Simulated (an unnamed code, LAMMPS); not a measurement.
# Localised basis functions on aqueous Na+ and H2PO4-, 3.3 mol of salt per kg of water on Al(110) at 280 K (107 atoms), part 2 of 3

Aim: test how closely localised support functions follow the reference on aqueous Na+ and H2PO4-, 3.3 mol of salt per kg of water on Al(110) at 280 K (107 atoms), and at what cost. A setting counts as converged where the r.m.s. difference of forces stays under 1 % of the r.m.s. force.

unnamed code; Kohn-Sham DFT, PBE+D3(BJ), PAW (set soft_2), plane waves.

The cell: 48 Al, 21 O, 1 P, 36 H and 1 Na. The network of contacts between molecules at the start is that of the classical potential that made the cell. Beside vacuum, support functions can miss their usual error bounds without a warning. The Brillouin zone is sampled at Γ only, in a cell whose shortest periodic width is 11 Å.

So far. Step 3 (Plane-wave single point): The r.m.s. force component of 0.48 eV/Å sets the scale for the differences below.

## 4. Support functions low

The cell is solved in localised support functions.

This step: Kohn-Sham DFT, PBE+D3(BJ), PAW (set soft_2), localised support functions (low) (unnamed code).

input.yaml

```yaml
crystal:
  lattice:
    - [12.15, 0.0, 0.0]
    - [0.0, 11.45513, 0.0]
    - [0.0, 0.0, 19.61886]
  atoms:
    [... the 107 atom lines of step 3 ...]
kpoints:
  mp_grid: { grid: [1, 1, 1] }
hamiltonian:
  xc: pbe
  dispersion: d3bj
scf:
  occupations: { method: gaussian, width: 0.05 }
  eigensolver: { kind: { support_functions: { accuracy: low } } }
  mixing: { beta: 0.4 }
  max_iter: 150
output:
  forces: true
  eigenvalues: true
```

Started as:

```console
$ dft run input.yaml --threads 4 --pin off --max-ram 8192MiB --backend cpu --events-out ev --progress --plain --runs-dir out
```

Numbers of over 12 decimals in the logs are rounded to 6 here.

Output:

```text
Warning: scf.eigensolver.kind.support_functions: disabling space-group detection — the functions' gradient is summed over unrotated k-points, so no spatial operation reduces the k-mesh or symmetrises the density; time reversal is kept, so that k and −k are solved as one point where they differ and the mesh holds both, and exact exchange and, on two spinor components, a DFT+U term hold to it where the run has them: [...]
settings of this run that can trade accuracy for cost: scf.eigensolver.kind.support_functions; scf.eigensolver.kind.support_functions.accuracy: low [...]
[...]
Crystal: 107 atoms, lattice volume = 2730.550 Å³
Basis set: ecut = 420 eV, 53391 PW (Γ), exchange–correlation on 180×180×270 points (8 copies of the dense FFT grid, shifted against one another)
Bands: 192, of which v1, the nominal top of the filled ones, is band 160 counted from 1 (159 counted from 0)
Symmetry: 1 space group operations
k-points: 1
[...]
SCF iter   1: F=—  HF=-40520.908127 eV  |F-HF|=—  |Δ(HF+E_count)|=         —  Δρ=5.50e-2  dr2=1.30e2  ethr=1.00e-1
[...]
SCF iter  15: F=—  HF=-40527.969680 eV  |F-HF|=—  |Δ(HF+E_count)|=   3.12e-4  Δρ=1.84e-5  dr2=2.38e-5  ethr=1.88e-8  κ⁻¹=4.4e-6(r=7)
SCF iter  16: F=-40527.969927 eV  HF=-40527.969931 eV  |F-HF|=4.51e-6  |Δ(HF+E_count)|=   2.51e-4  Δρ=9.65e-6  dr2=8.20e-6  ethr=7.42e-9
SCF 1 converged in 16 iterations: F = -40527.974530 eV  dr2 = 8.20e-6
[...]
SCF converged after 16 iterations
Stability not checked: this state was not tested for a lower state beside it, because the mixer in use, unlike msr1, does not test its closes by its own steps (another_mixer; see scf.mixing.algorithm and scf.lower_state_search)
Free energy (F): -40527.974530 eV
[...]
Internal energy: -40527.867256 eV  (E = F + TS)
E sigma→0 (E₀):  -40527.920893 eV
Entropy (-TS):   -0.107273 eV (-1.003 meV/atom)
Fermi energy:    0.801262 eV
[...]
Σ components = -40527.974530   (vs F -40527.974530, Δ=0.00e0)
--- Forces (eV/Å), atoms counted from 1 ---
  atom   1  Al    -0.00487885    -0.09243538    -0.08272539
  atom   2  Al    -0.03515309    -0.06127866     0.00032728
  atom   3  Al    -0.00429111    -0.04937323    -0.06721278
  atom   4  Al    -0.02101425     0.07085592    -0.14682113
[...]
atom 107  Na     0.11367852    -0.37873071     1.13189015
  max |Σ_I F_I| component: 2.07e-3 eV/Å
--- Band table (eV) ---
[...]
```

Run time: 2.4 min. Hardware: 4 threads of Arm Neoverse V2, shared host; peak memory 4.9 GiB; 9.4 min of CPU time.

The program notes that the band table was not solved further than the SCF left it and it switched symmetry off.

Keys that differ from the reference: support_functions.accuracy = "low", scf.max_iter = 150 and scf.mixing.beta = 0.4.

Forces differ from the reference by 9.0 meV/Å r.m.s., 1.9 % of their size, over a tolerance of 1 %; the energy by -3.5 meV/atom. It took 2.4 min and 16 cycles; the reference's time can't be set against it, since the two runs asked for unlike analyses.

## 5. Support functions medium, spacing 0.45 Å

The grid spacing sets how fine a wave the support functions can hold. Besides, the program derives a nominal cutoff of 464 eV for this run, against the reference's 420.

This step: Kohn-Sham DFT, PBE+D3(BJ), PAW (set soft_2), localised support functions (medium) (unnamed code).

input.yaml, the sections that differ from step 4:

```yaml
scf:
  occupations: { method: gaussian, width: 0.05 }
  eigensolver: { kind: { support_functions: { accuracy: medium, spacing: 0.45 } } }
  mixing: { beta: 0.4 }
  max_iter: 150
# crystal, kpoints, hamiltonian, output: as in step 4
```

Output:

```text
[...]
Warning: basis.ecutwfc = 464 eV, auto-derived: no grid that the accuracy of the support functions lays serves the files at the lower one that their records recommend; a deck with other species or settings can derive another value
[...]
Crystal: 107 atoms, lattice volume = 2730.550 Å³
Basis set: ecut = 464 eV, 61971 PW (Γ), exchange–correlation on 180×162×288 points (8 copies of the dense FFT grid, shifted against one another)
Bands: 192, of which v1, the nominal top of the filled ones, is band 160 counted from 1 (159 counted from 0)
Symmetry: 1 space group operations
k-points: 1
[...]
SCF iter   1: F=—  HF=-40440.342379 eV  |F-HF|=—  |Δ(HF+E_count)|=         —  Δρ=4.71e-2  dr2=1.01e2  ethr=1.00e-1
[...]
SCF iter  18: F=-40475.260617 eV  HF=-40475.260618 eV  |F-HF|=3.49e-7  |Δ(HF+E_count)|=   1.49e-7  Δρ=4.05e-6  dr2=9.17e-7  ethr=9.67e-10
SCF 1 converged in 18 iterations: F = -40475.264134 eV  dr2 = 9.17e-7
[...]
SCF converged after 18 iterations
[...]
Free energy (F): -40475.264134 eV
[...]
Internal energy: -40475.157366 eV  (E = F + TS)
E sigma→0 (E₀):  -40475.210750 eV
Entropy (-TS):   -0.106768 eV (-0.998 meV/atom)
Fermi energy:    0.794219 eV
[...]
--- Forces (eV/Å), atoms counted from 1 ---
  atom   1  Al     0.00025893    -0.09482454    -0.05440990
  atom   2  Al    -0.03275543    -0.06213167     0.02381978
  atom   3  Al    -0.00460817    -0.05012540    -0.04355906
  atom   4  Al    -0.02228302     0.07878462    -0.13122882
  atom   5  Al    -0.04897390     0.08850285    -0.03997055
  atom   6  Al    -0.00014597     0.08849119    -0.11646599
  atom   7  Al     0.03208867    -0.07961460     0.05567648
  atom   8  Al    -0.07845121    -0.08767732    -0.02672563
  atom   9  Al    -0.04016698    -0.06906232    -0.03968759
  atom  10  Al     0.01459102     0.04197745     0.00297885
  atom  11  Al    -0.02947949     0.12692563    -0.08778198
  atom  12  Al    -0.02009232     0.07490126    -0.11482260
  atom  13  Al     0.05312813    -0.00237885     0.15670578
  atom  14  Al    -0.02116534    -0.00354560     0.12672237
[...]
atom 106  H      0.19098698    -2.71393415     0.81963988
  atom 107  Na    -0.26740050     0.42049185     1.61570668
  max |Σ_I F_I| component: 1.03e1 eV/Å
--- Band table (eV) ---
[...]
```

It took 56 s on 4 threads; peak memory 2.4 GiB.

The program notes that the forces don't sum to zero within tolerance and the grid leaves an egg-box force.

Forces differ from the reference by 1130 meV/Å r.m.s., 238 % of their size, far over a tolerance of 1 %; the energy by +489 meV/atom. It took 56 s and 18 cycles; the reference's time can't be set against it, since the two runs asked for unlike analyses. The setting is coarser than the default on purpose.

## 6. Support functions medium, spacing 0.375 Å

The grid spacing sets how fine a wave the support functions can hold. Besides, the program derives a nominal cutoff of 464 eV for this run, against the reference's 420.

input.yaml, the sections that differ from step 5:

```yaml
scf:
  occupations: { method: gaussian, width: 0.05 }
  eigensolver: { kind: { support_functions: { accuracy: medium, spacing: 0.375 } } }
  mixing: { beta: 0.4 }
  max_iter: 150
# crystal, kpoints, hamiltonian, output: as in step 5
```

Output:

```text
[...]
Crystal: 107 atoms, lattice volume = 2730.550 Å³
Basis set: ecut = 464 eV, 61971 PW (Γ), exchange–correlation on 180×162×288 points (8 copies of the dense FFT grid, shifted against one another)
Bands: 192, of which v1, the nominal top of the filled ones, is band 160 counted from 1 (159 counted from 0)
Symmetry: 1 space group operations
k-points: 1
[...]
SCF iter   1: F=—  HF=-40496.160110 eV  |F-HF|=—  |Δ(HF+E_count)|=         —  Δρ=4.96e-2  dr2=1.17e2  ethr=1.00e-1
[...]
SCF iter  17: F=-40515.556109 eV  HF=-40515.556110 eV  |F-HF|=8.40e-7  |Δ(HF+E_count)|=   5.34e-7  Δρ=5.13e-6  dr2=1.97e-6  ethr=1.77e-9
SCF 1 converged in 17 iterations: F = -40515.560030 eV  dr2 = 1.97e-6
[...]
SCF converged after 17 iterations
[...]
Free energy (F): -40515.560030 eV
[...]
Internal energy: -40515.453036 eV  (E = F + TS)
E sigma→0 (E₀):  -40515.506533 eV
Entropy (-TS):   -0.106993 eV (-1.000 meV/atom)
Fermi energy:    0.793391 eV
[...]
--- Forces (eV/Å), atoms counted from 1 ---
  atom   1  Al    -0.00380843    -0.09275169    -0.09015444
  atom   2  Al    -0.03431588    -0.06278659    -0.00580090
  atom   3  Al    -0.00478659    -0.05044497    -0.07327436
  atom   4  Al    -0.02196436     0.07225117    -0.15288098
  atom   5  Al    -0.04988235     0.08796714    -0.06193831
  atom   6  Al    -0.00150827     0.08439516    -0.13702306
  atom   7  Al     0.03282124    -0.07544783     0.03214503
  atom   8  Al    -0.07780753    -0.08692794    -0.04957642
  atom   9  Al    -0.03902552    -0.06625109    -0.06995136
  atom  10  Al     0.01351266     0.03955013    -0.02031386
  atom  11  Al    -0.02838385     0.12798077    -0.10969154
  atom  12  Al    -0.01928042     0.07615920    -0.14527554
  atom  13  Al     0.05342489    -0.00195641     0.12973862
  atom  14  Al    -0.01930057    -0.00593516     0.10027800
[...]
atom 106  H      0.21721301    -1.15140511     0.54987657
  atom 107  Na     0.16801703    -0.39938526     1.11319597
  max |Σ_I F_I| component: 5.19e0 eV/Å
--- Band table (eV) ---
[...]
```

It took 59 s on 4 threads; peak memory 2.6 GiB.

Forces differ from the reference by 221 meV/Å r.m.s., 47 % of their size, far over a tolerance of 1 %; the energy by +113 meV/atom. It took 59 s and 17 cycles; the reference's time can't be set against it, since the two runs asked for unlike analyses. The setting is coarser than the default on purpose.

## 7. A run with a doubtful setting

A doubtful change is made on purpose, to see how the program answers.

This step: Kohn-Sham DFT, PBE+D3(BJ), PAW (set soft_2), plane waves (unnamed code).

input.yaml, the sections that differ from step 6:

```yaml
scf:
  occupations: { method: gaussian, width: 0.05 }
  max_iter: 100
output:
  forces: true
basis:
  ecutrho_ratio: 2
# crystal, kpoints, hamiltonian: as in step 6
```

Output:

```text
Warning: basis.ecutrho_ratio = 2 (ecutrho = 840 eV) is below the records' recommended 1680 eV
settings of this run that can trade accuracy for cost: basis.ecutrho_ratio < 4 [...]
[...]
Crystal: 107 atoms, lattice volume = 2730.550 Å³
Basis set: ecut = 420 eV, 53391 PW (Γ), exchange–correlation on 144×144×240 points (8 copies of the dense FFT grid, shifted against one another)
Bands: 267, of which v1, the nominal top of the filled ones, is band 160 counted from 1 (159 counted from 0)
Symmetry: 1 space group operations
[...]
k-points: 1
[...]
SCF iter   1: F=—  HF=-40528.142764 eV  |F-HF|=—  |Δ(HF+E_count)|=         —  Δρ=4.18e-3  dr2=1.29e0  ethr=1.77e-3  ⟨swp⟩=8.0  Hψ=1477  notcnv=0  defer=66
[...]
SCF iter  18: F=-40527.839520 eV  HF=-40527.839520 eV  |F-HF|=5.69e-8  |Δ(HF+E_count)|=   3.80e-9  Δρ=1.02e-6  dr2=7.88e-8  ethr=3.13e-11  ⟨swp⟩=4.0  Hψ=713  notcnv=0
SCF 1 converged in 18 iterations: F = -40527.839520 eV  dr2 = 7.88e-8
[...]
SCF converged after 18 iterations
Free energy (F): -40527.839520 eV
[...]
Internal energy: -40527.732149 eV  (E = F + TS)
E sigma→0 (E₀):  -40527.785834 eV
Entropy (-TS):   -0.107371 eV (-1.003 meV/atom)
Fermi energy:    0.800655 eV
[...]
--- Forces (eV/Å), atoms counted from 1 ---
  atom   1  Al    -0.00487597    -0.09234120    -0.08320470
  atom   2  Al    -0.03500363    -0.06141920     0.00022109
  atom   3  Al    -0.00453937    -0.04895422    -0.06781099
  atom   4  Al    -0.02133996     0.07075927    -0.14707660
  atom   5  Al    -0.04909368     0.08738955    -0.05773071
  atom   6  Al    -0.00281095     0.08245725    -0.13086826
  atom   7  Al     0.03169537    -0.07483086     0.03989372
  atom   8  Al    -0.07755080    -0.08533773    -0.04231572
  atom   9  Al    -0.03780042    -0.06516067    -0.06325589
  atom  10  Al     0.01299987     0.03883144    -0.01472875
  atom  11  Al    -0.02747893     0.12780730    -0.10421308
  atom  12  Al    -0.01976617     0.07700792    -0.14211781
  atom  13  Al     0.05380652    -0.00263396     0.13438851
  atom  14  Al    -0.01858066    -0.00638838     0.10586825
[...]
atom 106  H      0.23520873    -1.00245311     0.30663203
  atom 107  Na     0.11096604    -0.38013474     1.13324127
  max |Σ_I F_I| component: 4.37e-4 eV/Å
settings of this run that can trade accuracy for cost: basis.ecutrho_ratio < 4 [...]
```

It took 22 s on 4 threads; peak memory 2.1 GiB.

The program notes that the cutoff lies under the one recommended for these potentials.

The change (basis.ecutrho_ratio = 2) was meant as a doubtful one, but here it moved the results little:

* r.m.s. difference of force components: 2.66 meV/Å
* longest difference of force vectors: 16.75 meV/Å
* force difference over r.m.s. force: 0.5597 %

## 8. Cost against change

Each row is set against the plane-wave reference (Kohn-Sham DFT, PBE+D3(BJ), PAW (set soft_2), plane waves; r.m.s. force component 0.475 eV/Å). Energies are set beside the reference only for runs with its functional, potentials and electron count. Times are for 4 threads of Arm Neoverse V2, shared host. The reference's time includes the DOS, ELF and grids, which some other runs skip.

| run | Δ force, r.m.s. (meV/Å) | share of r.m.s. force (%) | Δ energy (meV/atom) | cycles | time | host memory (GiB) |
| --- | --- | --- | --- | --- | --- | --- |
| reference | - | - | - | 18 | 37 s | 2.6 |
| support functions low | 9.04 | 1.90 | -3.48 | 16 | 2.4 min | 4.9 |
| support functions medium, spacing 0.45 Å | 1130 | 238 | 489 | 18 | 56 s | 2.4 |
| support functions medium, spacing 0.375 Å | 221 | 46.5 | 113 | 17 | 59 s | 2.6 |

[end of part 2 of 3]

[Logs are printed without paths, hosts, clocks, repeated set-up lines and the standing remarks that a program may print on its own settings, such as how far it seeks lower states.]

[Hosts, paths, dates, database ids (printed as entryN), source tags and the programs' standing remarks are cut or masked in the printed files.]
